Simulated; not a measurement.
# I(V) of Au(111) / 4.5 Å / 5 layers Re(0001) / 4.5 Å / Au(111)

Does scattering inside the middle film matter for Au(111) / 4.5 Å / 5 layers Re(0001) / 4.5 Å / Au(111)?

Calculated with an electronic-structure code; plane-wave DFT, PBE, PAW files; density and current solved under bias between two reservoirs (Landauer), atoms on ideal sites; PAW set soft_1.

### Step 1. The starting structure

The cell holds 27 atoms: 22 Au and 5 Re. Its edges and angles: a = 2.884 Å, b = 2.884 Å, c = 78.264 Å, α = 90.0°, β = 90.0°, γ = 120.0°. It derives from Au and Re. Regions: left lead, 11 atoms (11 Au); right lead, 11 atoms (11 Au); film, 5 atoms (5 Re). Vacuum lies along c.

### Step 2. With a voltage probe of 25 meV

The density is solved on a 8×8 mesh with one point along the slab's normal, since vacuum closes the cell; the transmission takes a finer 14×14 mesh, because tunnelling weighs small parts of the zone. The current is taken at 300 K, and the energy step of 0.036 eV resolves that Fermi function; the density is filled with the wider smearing of 0.1 eV, which the coarser mesh needs. The outer part of each lead acts as a reservoir. The middle film gets a voltage probe: a level width of 0.025 eV and a Fermi level of its own, at which no net current enters it.

The input, input.yaml:

```yaml
crystal:
  lattice:
    - [2.8837582304, 0.0, 0.0]
    - [-1.4418791152, 2.4974078859, 0.0]
    - [0.0, 0.0, 78.2638265487]
  atoms:
    - { symbol: Au, position: [0.0, 0.0, 0.089441065] }
    - { symbol: Au, position: [0.3333333333, 0.6666666667, 0.1195262121] }
    - { symbol: Au, position: [0.6666666667, 0.3333333333, 0.1496113593] }
    - { symbol: Au, position: [0.0, 0.0, 0.1796965064] }
    - { symbol: Au, position: [0.3333333333, 0.6666666667, 0.2097816535] }
    - { symbol: Au, position: [0.6666666667, 0.3333333333, 0.2398668006] }
    - { symbol: Au, position: [0.0, 0.0, 0.2699519477] }
    - { symbol: Au, position: [0.3333333333, 0.6666666667, 0.3000370948] }
    - { symbol: Au, position: [0.6666666667, 0.3333333333, 0.3301222419] }
    - { symbol: Au, position: [0.0, 0.0, 0.360207389] }
    - { symbol: Au, position: [0.3333333333, 0.6666666667, 0.3902925362] }
    - { symbol: Re, position: [0.6666666667, 0.3333333333, 0.4477903637] }
    - { symbol: Re, position: [0.3333333333, 0.6666666667, 0.4738951818] }
    - { symbol: Re, position: [0.6666666667, 0.3333333333, 0.5] }
    - { symbol: Re, position: [0.3333333333, 0.6666666667, 0.5261048182] }
    - { symbol: Re, position: [0.6666666667, 0.3333333333, 0.5522096363] }
    - { symbol: Au, position: [0.0, 0.0, 0.6097074638] }
    - { symbol: Au, position: [0.3333333333, 0.6666666667, 0.639792611] }
    - { symbol: Au, position: [0.6666666667, 0.3333333333, 0.6698777581] }
    - { symbol: Au, position: [0.0, 0.0, 0.6999629052] }
    - { symbol: Au, position: [0.3333333333, 0.6666666667, 0.7300480523] }
    - { symbol: Au, position: [0.6666666667, 0.3333333333, 0.7601331994] }
    - { symbol: Au, position: [0.0, 0.0, 0.7902183465] }
    - { symbol: Au, position: [0.3333333333, 0.6666666667, 0.8203034936] }
    - { symbol: Au, position: [0.6666666667, 0.3333333333, 0.8503886407] }
    - { symbol: Au, position: [0.0, 0.0, 0.8804737879] }
    - { symbol: Au, position: [0.3333333333, 0.6666666667, 0.910558935] }
kpoints:
  mp_grid: { grid: [8, 8, 1] }
hamiltonian:
  xc: pbe
  pseudopotentials: { kind: paw, paw: { folder: soft_1 } }
scf:
  occupations: { method: fermi_dirac, width: 0.1 }
  max_iter: 80
output:
  current_voltage:
    leads: [[4, 5], [20, 21]]
    bias: [0.5]
    kmesh: [14, 14]
    de: 0.036
    electrode_ends: [10, 16]
    voltage_probe: { sites: [11, 15], broadening: 0.025 }
  write_potential: true
  write_density: true
  volumetric_format: npy
```

On the command line:

```
$ dft run input.yaml --threads 4 --pin off --max-ram 15360MiB --backend cpu --events-out ev --progress --plain --runs-dir out
```

Numbers of over 12 decimals in the logs are rounded to 6 here.

Log:

```text
Engine: dft, aarch64-unknown-linux-gnu
Pseudopotentials: kind: paw
Pseudopotential: Au, paw, valence charge 19, recommended cutoff 420 eV (normal), soft_1/Au.paw
Pseudopotential: Re, paw, valence charge 15, recommended cutoff 420 eV (normal), soft_1/Re.paw
Functional definition: PBE
  parameter kappa = 0.804
  parameter beta = 0.066725
  exchange = pbe_x(kappa = kappa, mu = beta*pi^2/3)
  correlation = pbe_c(beta = beta)
Crystal: 27 atoms, lattice volume = 563.650 Å³
Basis set: ecut = 420 eV, 10989 PW (Γ)
Bands: 296, of which v1, the nominal top of the filled ones, is band 247 counted from 1 (246 counted from 0)
Symmetry: 6 space group operations
Space group: P3m1 (ITA 156), of the structure as read, at distance tolerance 8.3e-5 Å
k-points: 10 of 64 (time reversal used)
Non-local potential: Au, projectors of the file, l = 0: 3, l = 1: 2, l = 2: 2, l = 3: 1
Non-local potential: Re, projectors of the file, l = 0: 3, l = 1: 2, l = 2: 2, l = 3: 1
PAW form: soft (Blöchl's): semilocal exchange-correlation on the pseudo side does not see the compensation charge
PAW one-centre angular grid: Au, 590 points (default); XC on 64 Gauss nodes
PAW one-centre angular grid: Re, 590 points (default); XC on 64 Gauss nodes
Initial wavefunctions: pseudopotential atomic-orbital guess
Functional: x = pbe(κ = 0.804, μ = 0.219515), c = pbe(β = 0.066725)
SCF iter   1: F=—  HF=-343689.786935 eV  |F-HF|=—  |Δ(HF+E_count)|=         —  Δρ=8.71e-2  dr2=5.06e3  ethr=3.10e-3  ⟨swp⟩=6.2  Hψ=11125  notcnv=0  defer=117
preconditioner: auto → LDOS  [metal: Δε(μ)=0.058 eV  Ē_g=8.238 eV  σ=0.100 eV  W_gap=0.14  n_scr=204 (ndim 8)  ℏωp=26.0 eV  f_vac=0.178  D(μ)=14.49/eV (n_scr^D=52)  β→1.0]
SCF iter   2: F=—  HF=-343675.738907 eV  |F-HF|=—  |Δ(HF+E_count)|=    1.40e1  Δρ=6.06e-2  dr2=1.34e2  ethr=3.10e-3  ⟨swp⟩=3.0  Hψ=6355  notcnv=0  defer=245
SCF iter   3: F=—  HF=-343669.139038 eV  |F-HF|=—  |Δ(HF+E_count)|=    6.60e0  Δρ=2.19e-2  dr2=2.03e2  ethr=3.10e-3  ⟨swp⟩=3.0  Hψ=6115  notcnv=1  defer=272
SCF iter   4: F=—  HF=-343668.166615 eV  |F-HF|=—  |Δ(HF+E_count)|=   9.72e-1  Δρ=8.07e-3  dr2=2.06e0  ethr=3.10e-3  ⟨swp⟩=2.1  Hψ=3786  notcnv=0  defer=263
SCF iter   5: F=—  HF=-343668.069462 eV  |F-HF|=—  |Δ(HF+E_count)|=   9.72e-2  Δρ=2.09e-3  dr2=6.31e-1  ethr=4.18e-4  ⟨swp⟩=1.8  Hψ=3289  notcnv=0  defer=263
SCF iter   6: F=—  HF=-343668.066553 eV  |F-HF|=—  |Δ(HF+E_count)|=   2.91e-3  Δρ=1.22e-3  dr2=8.87e-2  ethr=1.28e-4  ⟨swp⟩=1.9  Hψ=3187  notcnv=0  defer=263
SCF iter   7: F=—  HF=-343668.065006 eV  |F-HF|=—  |Δ(HF+E_count)|=   1.55e-3  Δρ=9.09e-4  dr2=1.46e-1  ethr=1.80e-5  ⟨swp⟩=2.0  Hψ=3805  notcnv=0  defer=263
SCF iter   8: F=—  HF=-343668.064406 eV  |F-HF|=—  |Δ(HF+E_count)|=   6.00e-4  Δρ=4.52e-4  dr2=1.10e-1  ethr=1.80e-5  ⟨swp⟩=1.8  Hψ=2857  notcnv=0  defer=263
SCF iter   9: F=—  HF=-343668.064115 eV  |F-HF|=—  |Δ(HF+E_count)|=   2.90e-4  Δρ=7.22e-5  dr2=5.48e-4  ethr=1.80e-5  ⟨swp⟩=1.6  Hψ=3138  notcnv=0  defer=263
SCF iter  10: F=—  HF=-343668.064020 eV  |F-HF|=—  |Δ(HF+E_count)|=   9.58e-5  Δρ=2.10e-5  dr2=1.99e-5  ethr=1.11e-7  ⟨swp⟩=1.9  Hψ=3710  notcnv=0  defer=263
SCF iter  11: F=—  HF=-343668.065086 eV  |F-HF|=—  |Δ(HF+E_count)|=   1.07e-3  Δρ=7.26e-6  dr2=1.18e-5  ethr=4.04e-9  ⟨swp⟩=2.1  Hψ=4081  notcnv=0  defer=263
SCF iter  12: F=-343668.065086 eV  HF=-343668.065086 eV  |F-HF|=4.81e-8  |Δ(HF+E_count)|=   3.85e-8  Δρ=2.93e-6  dr2=8.08e-8  ethr=2.03e-11  ⟨swp⟩=13.2  Hψ=14950  notcnv=0
SCF 1 converged in 12 iterations: F = -343668.065086 eV  dr2 = 8.08e-8
  greatest PAW one-centre occupation: 1.000 electrons in one spin orbital (limit 2), on the Au atom at site 16 (counted from 0), in its partial waves of l = 0
bias +0 V, iteration  1: dr2 2.08e-1 eV, mean Fermi level 15.8101 eV
bias +0 V, iteration  2: dr2 4.16e-3 eV, mean Fermi level 15.8057 eV
bias +0 V, iteration  3: dr2 7.85e-4 eV, mean Fermi level 15.8119 eV
bias +0 V, iteration  4: dr2 1.40e-5 eV, mean Fermi level 15.8102 eV
bias +0 V, iteration  5: dr2 1.23e-6 eV, mean Fermi level 15.8107 eV
bias +0 V, iteration  6: dr2 1.53e-7 eV, mean Fermi level 15.8108 eV
bias +0 V, iteration  7: dr2 2.96e-8 eV, mean Fermi level 15.8109 eV
transmission: 125 of 1248 steps passed
transmission: 250 of 1248 steps passed
[...]
transmission: 1248 of 1248 steps passed
bias +0.5 V, iteration  1: dr2 1.51e2 eV, mean Fermi level 15.8215 eV
bias +0.5 V, iteration  2: dr2 1.73e1 eV, mean Fermi level 15.8145 eV
bias +0.5 V, iteration  3: dr2 1.69e-1 eV, mean Fermi level 15.8091 eV
bias +0.5 V, iteration  4: dr2 4.82e-4 eV, mean Fermi level 15.8104 eV
bias +0.5 V, iteration  5: dr2 1.64e-4 eV, mean Fermi level 15.8098 eV
bias +0.5 V, iteration  6: dr2 3.13e-5 eV, mean Fermi level 15.8101 eV
bias +0.5 V, iteration  7: dr2 2.83e-6 eV, mean Fermi level 15.8100 eV
bias +0.5 V, iteration  8: dr2 3.06e-7 eV, mean Fermi level 15.8100 eV
bias +0.5 V, iteration  9: dr2 2.68e-8 eV, mean Fermi level 15.8100 eV
transmission: 128 of 1272 steps passed
transmission: 256 of 1272 steps passed
[...]
transmission: 1272 of 1272 steps passed
bias +0.5 V, iteration  1: dr2 5.26e-1 eV, mean Fermi level 15.8213 eV
bias +0.5 V, iteration  2: dr2 6.02e-3 eV, mean Fermi level 15.8129 eV
bias +0.5 V, iteration  3: dr2 3.30e-3 eV, mean Fermi level 15.8140 eV
bias +0.5 V, iteration  4: dr2 4.13e-5 eV, mean Fermi level 15.8132 eV
bias +0.5 V, iteration  5: dr2 8.46e-6 eV, mean Fermi level 15.8133 eV
bias +0.5 V, iteration  6: dr2 2.13e-7 eV, mean Fermi level 15.8132 eV
bias +0.5 V, iteration  7: dr2 1.46e-8 eV, mean Fermi level 15.8132 eV
transmission: 128 of 1272 steps passed
transmission: 256 of 1272 steps passed
[...]
transmission: 1272 of 1272 steps passed
bias +0.5 V, iteration  1: dr2 1.14e-1 eV, mean Fermi level 15.8080 eV
bias +0.5 V, iteration  2: dr2 2.74e-3 eV, mean Fermi level 15.8116 eV
bias +0.5 V, iteration  3: dr2 8.33e-4 eV, mean Fermi level 15.8113 eV
bias +0.5 V, iteration  4: dr2 1.81e-5 eV, mean Fermi level 15.8117 eV
bias +0.5 V, iteration  5: dr2 2.17e-6 eV, mean Fermi level 15.8116 eV
bias +0.5 V, iteration  6: dr2 3.44e-8 eV, mean Fermi level 15.8117 eV
transmission: 128 of 1272 steps passed
transmission: 256 of 1272 steps passed
[...]
transmission: 1272 of 1272 steps passed
WARN: The output density's exchange-correlation potential varies sharply where the density is thin. Do not read a vacuum level from v_tot or v_xc, or from such a field of the output density. On a cell that repeats whose density bears no net charge and no dipole along the vacuum's axis use v_es (v_loc + v_h of the components); under efield.dipole_correction with no amplitude use v_es + v_field, which holds any externa [...]
SCF converged after 12 iterations
Free energy (F): -343668.065086 eV
Harris-Foulkes:  -343668.065086 eV  (|F-HF|=4.81e-8)
Internal energy: -343667.544556 eV  (E = F + TS)
E sigma→0 (E₀):  -343667.804821 eV
Entropy (-TS):   -0.520530 eV (-19.279 meV/atom)
Fermi energy:    15.803686 eV
--- Per-component energies (eV) ---
  E_band       = -7516.215045
  E_kinetic    = 15327.439048
  E_local      = -658163.259212  (includes V_loc(G=0)·N_el)
  E_nonlocal   = 2561.980322
  E_hartree    = 324715.183542
  E_xc         = -6515.730218
  E_vxc        = -7198.050113  (∫ρ·V_xc dr)
  E_paw        = -257619.736406  (= ΣΔE_a)
  E_vpaw       = -9474.672454  (= ΣTr[D̂ρ^β])
  E_aug_tail   = 0.037734  (compensation charges beyond the density's cutoff)
  E_ewald      = 236026.540634
  E_smearing   = -0.520530  (= −TS)
  E_closure    = 0.000000  (closes the sum)
  Σ components = -343668.065086   (vs F -343668.065086, Δ=0.00e0)
--- Band table (eV; the first three rows and the last of 10) ---
  k-point 0: bands = [... 243 lower, 13.8203, 13.8203, 13.9050, 13.9343, 14.0740, 14.0740, 14.2337, 14.3568, ... 45 higher]
  k-point 1: bands = [... 243 lower, 14.0220, 14.0609, 14.2488, 14.4144, 14.5055, 14.5171, 14.5438, 14.6562, ... 45 higher]
  k-point 2: bands = [... 243 lower, 14.3883, 14.4054, 14.4572, 14.7357, 15.0347, 15.1047, 15.1577, 15.2372, ... 45 higher]
  k-point 9: bands = [... 243 lower, 17.9220, 17.9223, 18.0266, 18.0548, 18.1682, 18.1684, 18.2440, 18.2457, ... 45 higher]
--- Current–voltage curve ---
  leads      : [4, 5] from 7.00 to 30.55 and [20, 21] from 47.72 to 71.26 Å, reservoirs outside 21.98 and 56.28
  electrodes : end at 30.55 and 47.72 Å
  density    : 317 bands, filled at a thermal energy of 1.000e-1 eV; current at 300 K
  bias (V)   current (A)   every other point   every other energy   edges, levels   drop (V)   electrons moved   misfit (meV)   iterations
        +0      0.0000e0            0.0000e0             0.0000e0        0.0000e0     +0.000            0.00e0           48.8   7
      +0.5     2.4571e-6           2.5474e-6            2.4595e-6      1.0432e-12     +0.467           4.27e-3           50.2   22
  At 0 V the conductance is 4.0214e-6 S, 5.5838e13 S/m².
```

Elapsed: 12 min, on 4 threads of Arm Neoverse V1, shared host; peak memory 4.1 GiB.

Reading the cycles: dr2 is the Hartree energy of the density residual (eV), the measure of convergence; HF is the Harris–Foulkes estimate of the energy, which meets the free energy F at convergence.

Numbers from this step:

| Item | Value |
| --- | --- |
| free energy | -343668.0651 eV |
| energy at zero smearing | -343667.8048 eV |
| Fermi energy | 15.80 eV |
| conductance at 0 V | 5.58e13 S/m² |
| conductance at 0 V per cell | 0.05190 G₀ |
| current at 0.5 V | 2.46e-6 A |
| voltage drop at 0.5 V | 0.4671 V |
| cell area | 7.202 Å² |
| I/V at the lowest positive bias, per cell | 0.06343 G₀ |

Cell area 7.202 Å². The current through one cell, I by bias:

```tsv
bias (V)	current through one cell, I (μA)
0.000	0
0.500	2.46
```

Curves for up to five of the biases; the window between the two Fermi levels is ±V/2. Table of transmission per spin, zone mean by energy, zero at the mean Fermi level; read off at these points:

```tsv
energy (eV)	0 V	0.5 V
-0.540	-	0.0588
-0.504	-	0.0485
-0.468	-	0.0394
-0.432	-	0.0312
-0.396	-	0.0310
-0.360	-	0.0332
-0.324	-	0.0250
-0.288	0.0393	0.0205
-0.252	0.0364	0.0192
-0.216	0.0319	0.0226
-0.180	0.0230	0.0183
-0.144	0.0118	0.00827
-0.108	0.0111	0.0155
-0.072	0.0196	0.0196
-0.036	0.0220	0.0240
0.000	0.0280	0.0291
0.036	0.0315	0.0327
0.072	0.0362	0.0388
0.108	0.0455	0.0498
0.144	0.0580	0.0618
0.180	0.0671	0.0672
0.216	0.0688	0.0672
0.252	0.0687	0.0678
0.288	0.0703	0.0679
0.324	-	0.0685
0.360	-	0.0736
0.396	-	0.0820
0.432	-	0.0908
0.468	-	0.0951
0.504	-	0.0932
0.540	-	0.0849
```

The open channels of the leads at 0 V, zone mean by energy, zero at the Fermi level:

```tsv
energy (eV)	channels left	channels right
-0.288	0.781	0.781
-0.252	0.842	0.842
-0.216	0.842	0.842
-0.180	0.842	0.842
-0.144	0.811	0.811
-0.108	0.811	0.811
-0.072	0.811	0.811
-0.036	0.811	0.811
0.000	0.811	0.811
0.036	0.811	0.811
0.072	0.811	0.811
0.108	0.811	0.811
0.144	0.811	0.811
0.180	0.811	0.811
0.216	0.811	0.811
0.252	0.811	0.811
0.288	0.811	0.811
```

Hartree potential energy less that at 0 V, planar mean, 0.5 V against z:

```tsv
z (Å)	Hartree potential energy less that at 0 V, planar mean, 0.5 V (eV)
0	-7.1e-4
5	0.219
10	0.248
15	0.240
20	0.233
25	0.234
30	0.231
35	-0.0111
40	-0.0137
45	-0.0392
50	-0.241
55	-0.235
60	-0.235
65	-0.242
70	-0.245
75	-0.147
```

The biased cycles converged, and the potential of a lead differs from one period to the next by at most 50 meV, more than the few hundredths of an eV wanted.

By hand: at 0.5 V the transmission averages 0.0350 per spin between −V/2 and V/2, so I ≈ G0 T V = 7.748×10⁻⁵ S × 0.0350 × 0.5 V = 1.4e-6 A, against 2.5e-6 A from the program's sum. The listed transmission is the coherent part alone; the rest of the current passes by way of the voltage probe.

[end of part 1 of 2]

[Logs are printed without paths, hosts, clocks, repeated set-up lines and the standing remarks that a program may print on its own settings, such as how far it seeks lower states.]

[Hosts, paths, dates, database ids (printed as entryN), source tags and the programs' standing remarks are cut or masked in the printed files.]
